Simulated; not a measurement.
# Simulated STM of Rh(511)

What would an STM show on Rh(511) at several biases?

Main program and level: unnamed code; plane-wave DFT, PBEsol, built-in PAW, in the first sound run; inputs show where later runs differ.

Most raw output is cut from this account.

**1. The starting structure**

The cell holds 11 atoms: 11 Rh. Its edges and angles: a = 2.687 Å, b = 7.109 Å, c = 24.313 Å, α = 90.0°, β = 90.0°, γ = 100.9°. Vacuum lies along c.

Structure file:

```cif
data_structure
_symmetry_space_group_name_H-M 'P 1'
_symmetry_Int_Tables_number 1
_cell_length_a 2.6870
_cell_length_b 7.1091
_cell_length_c 24.3131
_cell_angle_alpha 90.000
_cell_angle_beta 90.000
_cell_angle_gamma 100.893
_cell_volume 456.07
loop_
_atom_site_label
_atom_site_type_symbol
_atom_site_fract_x
_atom_site_fract_y
_atom_site_fract_z
_atom_site_occupancy
Rh1 Rh 0.55556 0.11111 0.34961 1
Rh2 Rh 0.74074 0.48148 0.37968 1
Rh3 Rh 0.92593 0.85185 0.40976 1
Rh4 Rh 0.11111 0.22222 0.43984 1
Rh5 Rh 0.29630 0.59259 0.46992 1
Rh6 Rh 0.48148 0.96296 0.50000 1
Rh7 Rh 0.66667 0.33333 0.53008 1
Rh8 Rh 0.85185 0.70370 0.56016 1
Rh9 Rh 0.03704 0.07407 0.59024 1
Rh10 Rh 0.22222 0.44444 0.62032 1
Rh11 Rh 0.40741 0.81481 0.65039 1
```

**2. Relaxation**

The structure is relaxed first, because levels and dipoles at a surface follow the positions of the outer atoms.

input.yaml reads:

```yaml
crystal:
  lattice:
    - [2.68700577, 0.0, 0.0]
    - [-1.34350288, 6.98104577, 0.0]
    - [0.0, 0.0, 24.3131034097]
  atoms:
    - { symbol: Rh, position: [0.55555556, 0.11111111, 0.3496057191] }
    - { symbol: Rh, position: [0.74074074, 0.48148148, 0.3796845752] }
    - { symbol: Rh, position: [0.92592593, 0.85185185, 0.4097634314] }
    - { symbol: Rh, position: [0.11111111, 0.22222222, 0.4398422876] }
    - { symbol: Rh, position: [0.2962963, 0.59259259, 0.4699211438] }
    - { symbol: Rh, position: [0.48148148, 0.96296296, 0.5] }
    - { symbol: Rh, position: [0.66666667, 0.33333333, 0.5300788562] }
    - { symbol: Rh, position: [0.85185185, 0.7037037, 0.5601577124] }
    - { symbol: Rh, position: [0.03703704, 0.07407407, 0.5902365686] }
    - { symbol: Rh, position: [0.22222222, 0.44444444, 0.6203154248] }
    - { symbol: Rh, position: [0.40740741, 0.81481481, 0.6503942809] }
kpoints:
  mp_grid: { grid: [10, 4, 1] }
hamiltonian:
  xc: pbesol
scf:
  occupations: { method: fermi_dirac, width: 0.1 }
  convergence: { dr2_threshold: 1.0e-08 }
efield:
  axis: 3
  dipole_correction: true
  ramp_position: 0.97
  ramp_width: 0.06
relax:
  f_tol: 0.015
  max_steps: 90
  constraints: [{ sites: [0, 1, 2] }]
output:
  write_potential: true
  write_density: true
  volumetric_format: npy
```

Command:

```console
$ dft run input.yaml --threads 4 --pin off --max-ram 6144MiB --backend cpu --events-out ev --progress --plain --runs-dir out
```

Elapsed: 72 s, on 4 threads of Intel Xeon 6975P-C (Granite Rapids), shared host; peak memory 1.7 GiB.

Step by step:

| step | energy less that of the first step (eV) | largest force component (eV/Å) |
| --- | --- | --- |
| 1 | 0.0000 | 1.1712 |
| 2 | -0.2049 | 0.3600 |
| 3 | -0.2336 | 0.0732 |
| 4 | -0.2252 | 0.1699 |
| 5 | -0.2355 | 0.0087 |

Relaxation step 4 was tried and not accepted.

The atoms that moved most (Å):

| atom | dx | dy | dz | length |
| --- | --- | --- | --- | --- |
| Rh11 | 0.001 | 0.004 | -0.256 | 0.257 |
| Rh10 | 0.002 | 0.027 | -0.196 | 0.198 |
| Rh8 | 0.001 | -0.017 | -0.124 | 0.125 |
| Rh7 | 0.002 | -0.031 | -0.096 | 0.101 |
| Rh5 | 0.000 | 0.028 | -0.090 | 0.094 |
| Rh4 | 0.001 | 0.020 | -0.092 | 0.094 |
| Rh9 | 0.001 | 0.031 | -0.060 | 0.067 |
| Rh6 | 0.001 | 0.020 | -0.059 | 0.062 |

Numbers from this step:

```
energy at zero smearing        : -69719.2525 eV
work function, upper face      : 5.032 eV
work function, lower face      : 4.953 eV
dipole along the normal        : -0.008240 e·Å
step between the vacuum levels : 0.07949 eV
```

The relaxation took 5 steps and lowered the energy by 0.24 eV; the largest force on the free atoms ends at 0.0087 eV/Å.

The work function of the upper face is 5.03 eV.

**3. Band densities for the images**

This step: plane-wave DFT, PBEsol, built-in PAW; Tersoff-Hamann images.

In the Tersoff-Hamann model the current follows the density of the states between the Fermi level and the bias, at the tip's place. That density is a faint tail, so the mesh is dense, empty bands are added and converged tightly, and narrow windows give the spectrum.

input.yaml reads:

```yaml
crystal:
  lattice:
    - [2.68700577, -1.0e-09, 0.0]
    - [-1.3435028825, 6.9810457705, 0.0]
    - [0.0, 0.0, 24.3131034097]
  atoms:
    - { symbol: Rh, position: [0.555555555, 0.11111111, 0.3496057191] }
    - { symbol: Rh, position: [0.74074074, 0.48148148, 0.3796845752] }
    - { symbol: Rh, position: [0.925925925, 0.85185185, 0.4097634314] }
    - { symbol: Rh, position: [0.1128152803, 0.2250718844, 0.4360564158] }
    - { symbol: Rh, position: [0.2983659825, 0.5966166464, 0.4662169874] }
    - { symbol: Rh, position: [0.4831517688, 0.9658933124, 0.4975856288] }
    - { symbol: Rh, position: [0.6650202611, 0.3289179476, 0.5261221795] }
    - { symbol: Rh, position: [0.8509105974, 0.7012003683, 0.5550578686] }
    - { symbol: Rh, position: [0.0397294607, 0.0785792199, 0.5877823016] }
    - { symbol: Rh, position: [0.2247853394, 0.4483149329, 0.6122393683] }
    - { symbol: Rh, position: [0.4081435979, 0.8153812671, 0.6398452859] }
kpoints:
  mp_grid: { grid: [22, 10, 1] }
hamiltonian:
  xc: pbesol
scf:
  occupations: { method: fermi_dirac, width: 0.05 }
  convergence: { dr2_threshold: 1.0e-09 }
  n_extra_bands: 23
efield:
  axis: 3
  dipole_correction: true
  ramp_position: 0.97
  ramp_width: 0.06
output:
  band_densities:
    - { e_range: [-0.2, 0] }
    - { e_range: [-0.7, 0] }
    - { e_range: [-1.5, 0] }
    - { e_range: [0, 0.2] }
    - { e_range: [0, 0.7] }
    - { e_range: [0, 1.5] }
    - { e_range: [-2.0, -1.8] }
    - { e_range: [-1.8, -1.6] }
    - { e_range: [-1.6, -1.4] }
    - { e_range: [-1.4, -1.2] }
    - { e_range: [-1.2, -1.0] }
    - { e_range: [-1.0, -0.8] }
    - { e_range: [-0.8, -0.6] }
    - { e_range: [-0.6, -0.4] }
    - { e_range: [-0.4, -0.2] }
    - { e_range: [0.2, 0.4] }
    - { e_range: [0.4, 0.6] }
    - { e_range: [0.6, 0.8] }
    - { e_range: [0.8, 1.0] }
    - { e_range: [1.0, 1.2] }
    - { e_range: [1.2, 1.4] }
    - { e_range: [1.4, 1.6] }
    - { e_range: [1.6, 1.8] }
    - { e_range: [1.8, 2.0] }
  band_residual_tolerance: 0.0001
  dos: { projected: true, e_range: [-5, 4] }
  write_potential: true
  write_density: true
  volumetric_format: npy
```

Elapsed: 2.6 min, on 4 threads; peak memory 5.6 GiB; 10 min of CPU time.

Numbers from this step:

| Quantity | Value |
| --- | --- |
| energy at zero smearing | -69719.2297 eV |
| work function, upper face | 5.039 eV |
| work function, lower face | 4.957 eV |
| dipole along the normal | -0.008463 e·Å |
| decay constant at -0.2 V | 1.227 Å⁻¹ |
| decay constant at -0.7 V | 1.258 Å⁻¹ |
| decay constant at -1.5 V | 1.275 Å⁻¹ |
| decay constant at +0.2 V | 1.213 Å⁻¹ |
| decay constant at +0.7 V | 1.185 Å⁻¹ |
| decay constant at +1.5 V | 1.097 Å⁻¹ |
| step between the vacuum levels | 0.08164 eV |

Tip height over the top atom over a1 and a2. Constant current at the density 1.228e-06 e/Å^3, sample bias +0.2 V.

Values in Å, 12 rows by 16 columns, each cell a mean:
```
4.62 4.63 4.63 4.63 4.63 4.64 4.64 4.64 4.64 4.64 4.64 4.63 4.63 4.63 4.63 4.62
4.69 4.70 4.70 4.70 4.70 4.71 4.71 4.71 4.71 4.70 4.70 4.70 4.70 4.69 4.69 4.69
4.70 4.70 4.70 4.71 4.71 4.71 4.71 4.71 4.71 4.71 4.70 4.70 4.70 4.70 4.70 4.70
4.64 4.65 4.65 4.65 4.66 4.66 4.66 4.65 4.65 4.65 4.65 4.64 4.64 4.64 4.64 4.64
4.54 4.54 4.55 4.55 4.55 4.55 4.55 4.55 4.54 4.54 4.54 4.53 4.53 4.53 4.53 4.54
4.41 4.41 4.41 4.42 4.42 4.42 4.41 4.41 4.41 4.40 4.40 4.40 4.40 4.40 4.40 4.40
4.29 4.29 4.29 4.29 4.29 4.29 4.29 4.29 4.29 4.28 4.28 4.28 4.28 4.28 4.28 4.29
4.21 4.21 4.21 4.21 4.21 4.21 4.21 4.20 4.20 4.20 4.20 4.20 4.20 4.20 4.20 4.21
4.18 4.18 4.18 4.18 4.18 4.18 4.18 4.17 4.17 4.17 4.17 4.17 4.17 4.17 4.17 4.18
4.22 4.22 4.22 4.22 4.22 4.22 4.23 4.23 4.23 4.23 4.23 4.23 4.23 4.23 4.22 4.22
4.35 4.35 4.35 4.35 4.35 4.36 4.36 4.36 4.36 4.36 4.36 4.36 4.36 4.35 4.35 4.35
4.50 4.50 4.50 4.51 4.51 4.51 4.51 4.52 4.52 4.52 4.51 4.51 4.51 4.51 4.50 4.50
```
Columns: a1 from 0 to 0.944; rows upwards: a2 from 0 to 0.958.

Tip height over the top atom over a1 and a2. Constant current at the density 1.647e-04 e/Å^3, sample bias +0.7 V.

Values in Å, 12 rows by 16 columns, each cell a mean:
```
3.17 3.17 3.18 3.19 3.21 3.22 3.22 3.23 3.23 3.22 3.21 3.20 3.19 3.18 3.17 3.17
3.27 3.28 3.29 3.30 3.31 3.32 3.32 3.32 3.32 3.31 3.31 3.29 3.28 3.28 3.27 3.27
3.27 3.28 3.29 3.30 3.31 3.31 3.31 3.31 3.31 3.30 3.29 3.28 3.27 3.27 3.26 3.26
3.17 3.18 3.19 3.20 3.21 3.21 3.21 3.20 3.20 3.19 3.18 3.17 3.16 3.16 3.16 3.17
3.00 3.01 3.02 3.03 3.03 3.03 3.03 3.02 3.01 3.01 3.00 2.99 2.98 2.98 2.99 2.99
2.82 2.83 2.83 2.84 2.84 2.84 2.84 2.83 2.82 2.81 2.80 2.79 2.79 2.79 2.80 2.80
2.68 2.69 2.70 2.70 2.70 2.70 2.69 2.68 2.67 2.66 2.65 2.65 2.65 2.65 2.66 2.67
2.57 2.58 2.58 2.58 2.58 2.57 2.56 2.55 2.54 2.53 2.53 2.52 2.53 2.54 2.55 2.56
2.45 2.45 2.45 2.45 2.45 2.44 2.43 2.42 2.41 2.41 2.41 2.41 2.41 2.42 2.43 2.44
2.42 2.42 2.42 2.42 2.42 2.42 2.42 2.43 2.43 2.43 2.43 2.43 2.42 2.42 2.42 2.42
2.64 2.64 2.65 2.65 2.67 2.68 2.69 2.70 2.70 2.71 2.70 2.69 2.68 2.67 2.66 2.65
2.95 2.95 2.96 2.97 2.99 3.00 3.01 3.02 3.02 3.02 3.01 3.00 2.99 2.98 2.96 2.95
```
Columns: a1 from 0 to 0.944; rows upwards: a2 from 0 to 0.958.

Tip height over the top atom over a1 and a2. Constant current at the density 4.568e-05 e/Å^3, sample bias -0.2 V.

Ten even steps from '0' (2.44 Å) to '9' (3.33 Å):
```
777777777777777777
888888888888888888
889999999999998888
999999999999999999
999999999999999999
999999999999999999
889999999999888888
888888888888887778
777777777777766666
566666666665555555
455555555444444444
344444444333333333
333333333322222223
222332222222222222
222222222111111122
111111111111111111
111111110000000011
000000000000000000
000000000000000000
000000000000000000
111111111111111111
222222333333332222
444444444444444444
555566666666666555
```
Columns: a1 from 0 to 0.944; rows upwards: a2 from 0 to 0.958.

Tip height over the top atom over a1 and a2. Constant current at the density 4.128e-06 e/Å^3, sample bias -0.7 V.

Ten even steps from '0' (4.07 Å) to '9' (4.73 Å):
```
888888888888888888
889999999999999888
999999999999999999
999999999999999999
999999999999999999
999999999999999999
999999999999999999
888888888888888888
777777777777777777
666666666666666666
555555555555555555
444444444444444444
333333333333333333
222222222222222222
111111111111111111
000000000000000000
000000000000000000
000000000000000000
000000000000000000
111111111111111111
333333333333333333
444444444444444444
555555556666555555
777777777777777777
```
Columns: a1 from 0 to 0.944; rows upwards: a2 from 0 to 0.958.

Density over a1 and a2. Constant height 4.5 Å over the top atom, sample bias -1.5 V.

Ten even steps from '_' (0.23 × 1e-5 e/Å³) to '@' (1.05 × 1e-5 e/Å³):
```
************************************
####################################
%%%%%%%%%%%%%%%%%%%%%%%%%%%%%%%%%%%%
@@@@@@@@@@@@@@@@@@@@@@@@@@@@@@@@@@@@
@@@@@@@@@@@@@@@@@@@@@@@@@@@@@@@@@@@@
@@@@@@@@@@@@@@@@@@@@@@@@@@@@@@@@@@@@
%%%%%%%%@@@@@@@@@@%%%%%%%%%%%%%%%%%%
####################################
************************************
++++++++++++++++++++++++++++++++++++
==========================----======
::::::::----::::::::::::::::::::::::
::::::::::::::::::::::..........::::
....................................
____________________________________
____________________________________
____________________________________
____________________________________
____________________________________
____________________________________
....................................
::::::::::::::::::::::::::::::::::::
------------------------------------
====================================
```
Columns: a1 from 0 to 0.944; rows upwards: a2 from 0 to 0.958.

The local density of states 4 A over the top atom by energy, zero at the Fermi level; values in e/(Å³ eV):

| energy (eV) | mean over the cell | over Rh (atom 11) |
| --- | --- | --- |
| -1.90 | 2.8e-6 | 4.4e-6 |
| -1.70 | 2.7e-6 | 4.3e-6 |
| -1.50 | 3.8e-6 | 7.2e-6 |
| -1.30 | 3.8e-6 | 6.0e-6 |
| -1.10 | 5.7e-6 | 7.7e-6 |
| -0.90 | 8.0e-6 | 1.3e-5 |
| -0.70 | 2.2e-5 | 4.0e-5 |
| -0.50 | 2.2e-5 | 4.3e-5 |
| -0.30 | 2.1e-5 | 4.5e-5 |
| -0.10 | 2.0e-5 | 3.9e-5 |
| 0.10 | 2.1e-5 | 3.9e-5 |
| 0.30 | 2.7e-5 | 5.3e-5 |
| 0.50 | 2.3e-5 | 4.5e-5 |
| 0.70 | 2.0e-5 | 3.9e-5 |
| 0.90 | 3.1e-5 | 5.5e-5 |
| 1.10 | 4.1e-5 | 7.2e-5 |
| 1.30 | 4.5e-5 | 7.8e-5 |
| 1.50 | 6.4e-5 | 1.1e-4 |
| 1.70 | 5.4e-5 | 9.1e-5 |
| 1.90 | 6.3e-5 | 1.0e-4 |

States from 0 to 0.2 eV. Planar mean of the window's density against height over the top atom:

| height over the top atom (Å) | planar mean of the window's density (e/Å³) |
| --- | --- |
| 1.50 | 0.00172 |
| 1.75 | 9.6e-4 |
| 2.00 | 5.2e-4 |
| 2.25 | 2.9e-4 |
| 2.50 | 1.6e-4 |
| 2.75 | 8.5e-5 |
| 3.00 | 4.7e-5 |
| 3.25 | 2.5e-5 |
| 3.50 | 1.4e-5 |
| 3.75 | 7.6e-6 |
| 4.00 | 4.1e-6 |
| 4.25 | 2.3e-6 |
| 4.50 | 1.2e-6 |
| 4.75 | 6.7e-7 |
| 5.00 | 3.6e-7 |
| 5.25 | 2.0e-7 |
| 5.50 | 1.1e-7 |
| 5.75 | 5.9e-8 |
| 6.00 | 3.3e-8 |
| 6.25 | 1.8e-8 |
| 6.50 | 9.8e-9 |
| 6.75 | 5.4e-9 |
| 7.00 | 3.0e-9 |

Projected DOS per atom over height of the atomic layer and energy from the Fermi level. Layers: Rh Rh Rh Rh Rh Rh Rh Rh Rh Rh Rh from below.

Values in states/eV, 22 rows by 11 columns, each cell a mean:
```
0.17 0.16 0.16 0.18 0.17 0.17 0.16 0.18 0.15 0.16 0.17
0.21 0.20 0.20 0.22 0.18 0.20 0.18 0.22 0.20 0.20 0.20
0.23 0.22 0.21 0.25 0.21 0.20 0.21 0.25 0.21 0.22 0.23
0.25 0.23 0.21 0.23 0.21 0.19 0.21 0.23 0.21 0.22 0.25
0.28 0.25 0.22 0.23 0.22 0.19 0.22 0.23 0.22 0.24 0.27
0.31 0.26 0.22 0.23 0.22 0.19 0.23 0.23 0.22 0.26 0.30
0.34 0.28 0.24 0.24 0.25 0.21 0.25 0.24 0.24 0.28 0.35
0.91 1.07 0.89 0.81 0.97 0.71 0.94 0.90 0.90 1.09 1.02
1.67 1.54 1.77 1.78 1.82 1.95 1.83 1.78 1.72 1.53 1.62
1.99 1.90 1.69 1.71 1.31 1.63 1.30 1.58 1.70 1.87 1.88
2.50 2.06 1.39 1.36 1.23 1.04 1.23 1.37 1.36 1.95 2.25
2.31 2.12 1.39 1.39 1.26 1.18 1.37 1.41 1.50 2.10 2.09
2.16 1.92 1.64 1.01 1.33 1.42 1.38 1.08 1.75 1.85 2.05
1.94 1.76 1.33 0.87 1.21 1.21 1.27 0.88 1.41 1.80 1.87
2.54 2.09 1.59 1.20 1.22 1.10 1.21 1.14 1.59 2.01 2.39
2.07 1.72 1.65 1.28 1.23 1.09 1.24 1.15 1.58 1.57 1.90
1.70 1.93 2.09 1.82 1.94 2.20 2.00 1.76 2.02 2.02 1.53
1.31 1.26 1.82 1.34 1.48 1.69 1.36 1.40 1.69 1.38 1.44
1.28 1.27 1.47 1.24 1.32 1.50 1.44 1.15 1.60 1.23 1.42
0.88 1.15 1.10 1.09 1.16 1.07 1.18 0.95 1.22 1.11 1.06
1.07 1.46 1.36 1.91 1.36 1.02 1.30 1.86 1.28 1.45 1.16
0.79 1.14 1.54 2.03 1.47 1.33 1.49 1.93 1.56 1.19 0.98
```
Columns: height of the atomic layer (Å) from 8.5 to 15.6 (not evenly spaced); rows upwards: energy from the Fermi level (eV) from -4.97 to 3.92.

Band density in the cb plane at fractional x = 0.483, with atoms of Rh within 0.2 Å of it.

Ten steps, logarithmic in the rise over the least value, from '0' (0.00 Å⁻³) to '9' (0.19 Å⁻³), each cell a mean:
```
00000001244431111137898621111245432100000000
00000001122221222125787520025778643100000000
00000000011122332113565311137999753210000000
00000000001122332112322222137999864210000000
00000000001112222134311234225897753210000000
00000000011111112457532345313565543100000000
00000000012222213578742355311233322100000000
00000000123344323678742343223433221000000000
00000000124566532477532111256653211000000000
00000000124567642244322211367764321000000000
00000000124578742112234531357764321000000000
00000000123466531221356763246654210000000000
00000001222333223432367874224433210000000000
00000012233321124542367764212222100000000000
00000012456664124532246642211111100000000000
00000023578996323421123321222211000000000000
00000023689998412222333211233221100000000000
00000013579998411124665311232221110000000000
00000012467765200137887521221122211000000000
```
Columns run along c (16.0 Å, from fractional 0.19 to 0.85 of the cell), rows up along b (7.1 Å). Atoms in or near the plane, at fractional coordinates: Rh at (0.35, 0.11), Rh at (0.50, 0.97), Rh at (0.64, 0.82).

Band density in the cb plane at fractional x = 0.483, with atoms of Rh within 0.2 Å of it.

Ten steps, logarithmic in the rise over the least value, from '0' (0.00 Å⁻³) to '9' (0.74 Å⁻³), each cell a mean:
```
00000011345431111147888631112345432100000000
00000001122221222135776520025778643100000000
00000000111122332113554321137999863210000000
00000000001122332112222222137999864210000000
00000000001112222234321233225888753210000000
00000000001112112456532344313565542100000000
00000000011222213578643344311233322100000000
00000000112344323577642333223333221000000000
00000000123456532477532111246653211000000000
00000000124567642244322211367764321000000000
00000000124577642112234542357654321000000000
00000000123456532211356763245544210000000000
00000001122233223332367764223332210000000000
00000011233331124432368764212222100000000000
00000012456664224432246643212211100000000000
00000013578996313321123321222211000000000000
00000013689997411222232211233221100000000000
00000013579997410124565311232222110000000000
00000012467765200136787521222223221000000000
```
Columns run along c (16.0 Å, from fractional 0.19 to 0.85 of the cell), rows up along b (7.1 Å). Atoms in or near the plane, at fractional coordinates: Rh at (0.35, 0.11), Rh at (0.50, 0.97), Rh at (0.64, 0.82).

Band density in the cb plane at fractional x = 0.483, with atoms of Rh within 0.2 Å of it.

Ten steps, logarithmic in the rise over the least value, from '0' (0.0 Å⁻³) to '9' (1.5 Å⁻³), each cell a mean:
```
00000001245432211247898631112345431000000000
00000000122222222135787631135778642100000000
00000000011222332123555321147999753100000000
00000000001123332222332222237999863200000000
00000000001122332334322233225898753100000000
00000000001122223466532344323565542100000000
00000000011233223678643344312333321100000000
00000000112344423577643333233433221000000000
00000000123466542477542222356654211000000000
00000000124567642344322222467764311000000000
00000000124577642122235542357764310000000000
00000000123456532222357763346653210000000000
00000001123333223332467864234432210000000000
00000001233432124433368864222222100000000000
00000012356764224432246653222221100000000000
00000013578986323322233332233221000000000000
00000013589997422222333212333321100000000000
00000013579997411135665312333222110000000000
00000012467775311247887522222222211000000000
```
Columns run along c (16.0 Å, from fractional 0.19 to 0.85 of the cell), rows up along b (7.1 Å). Atoms in or near the plane, at fractional coordinates: Rh at (0.35, 0.11), Rh at (0.50, 0.97), Rh at (0.64, 0.82).

By hand: a state at energy E under a flat barrier decays with κ = 0.512 √(barrier in eV) Å⁻¹. For the window at +0.2 V the mean barrier is 5.04 − (+0.10) = 4.94 eV, so κ = 1.14 Å⁻¹ for states at the zone centre; the fit gives 1.21 Å⁻¹. It is larger, as for states with momentum along the surface, which decay faster.

Over the biases and setpoints the corrugation runs from 0.55 to 0.96 Å.

**4. The same run with other settings**

A run with a changed input: it repeats the earlier run that gave the images with kpoints.mp_grid.grid from [22, 10, 1] to [6, 3, 1]; its output block differs too.

input.yaml, the sections that differ from step 3:

```yaml
kpoints:
  mp_grid: { grid: [6, 3, 1] }
output:
  band_densities: [{ e_range: [-0.7, 0] }, { e_range: [0, 0.7] }]
  write_potential: true
  write_density: true
  volumetric_format: npy
# crystal, hamiltonian, scf, efield: as in step 3
```

It took 11 s on 4 threads; peak memory 1.5 GiB; 41 s of CPU time.

| quantity | this run | earlier run | difference |
| --- | --- | --- | --- |
| work function, upper face (eV) | 5.049 | 5.039 | 0.010 |
| work function, lower face (eV) | 4.972 | 4.957 | 0.015 |
| dipole along the normal (e·Å) | -0.008001 | -0.008463 | 4.6e-4 |
| decay constant at -0.7 V (Å⁻¹) | 1.267 | 1.258 | 0.0087 |
| corrugation at -0.7 V, setpoint from 3 Å (Å) | 0.9349 | 0.9347 | 1.2e-4 |
| decay constant at +0.7 V (Å⁻¹) | 1.184 | 1.185 | -0.0012 |
| corrugation at +0.7 V, setpoint from 3 Å (Å) | 1.079 | 0.9576 | 0.12 |

What moves beyond 0.01 in its unit (for the dipole 0.5 % and 5e-5 e·Å, for corrugations under 0.1 Å a tenth of their size): corrugation at +0.7 V, setpoint from 3 Å (+0.122 Å), dipole along the normal (+0.000462 e·Å), work function, lower face (+0.0145 eV) and work function, upper face (+0.0101 eV).

The change shows in the results, which are not taken further.

[end of part 1 of 2]

[Logs are printed without paths, hosts, clocks, repeated set-up lines and the standing remarks that a program may print on its own settings, such as how far it seeks lower states.]

[Hosts, paths, dates, database ids (printed as entryN), source tags and the programs' standing remarks are cut or masked in the printed files.]
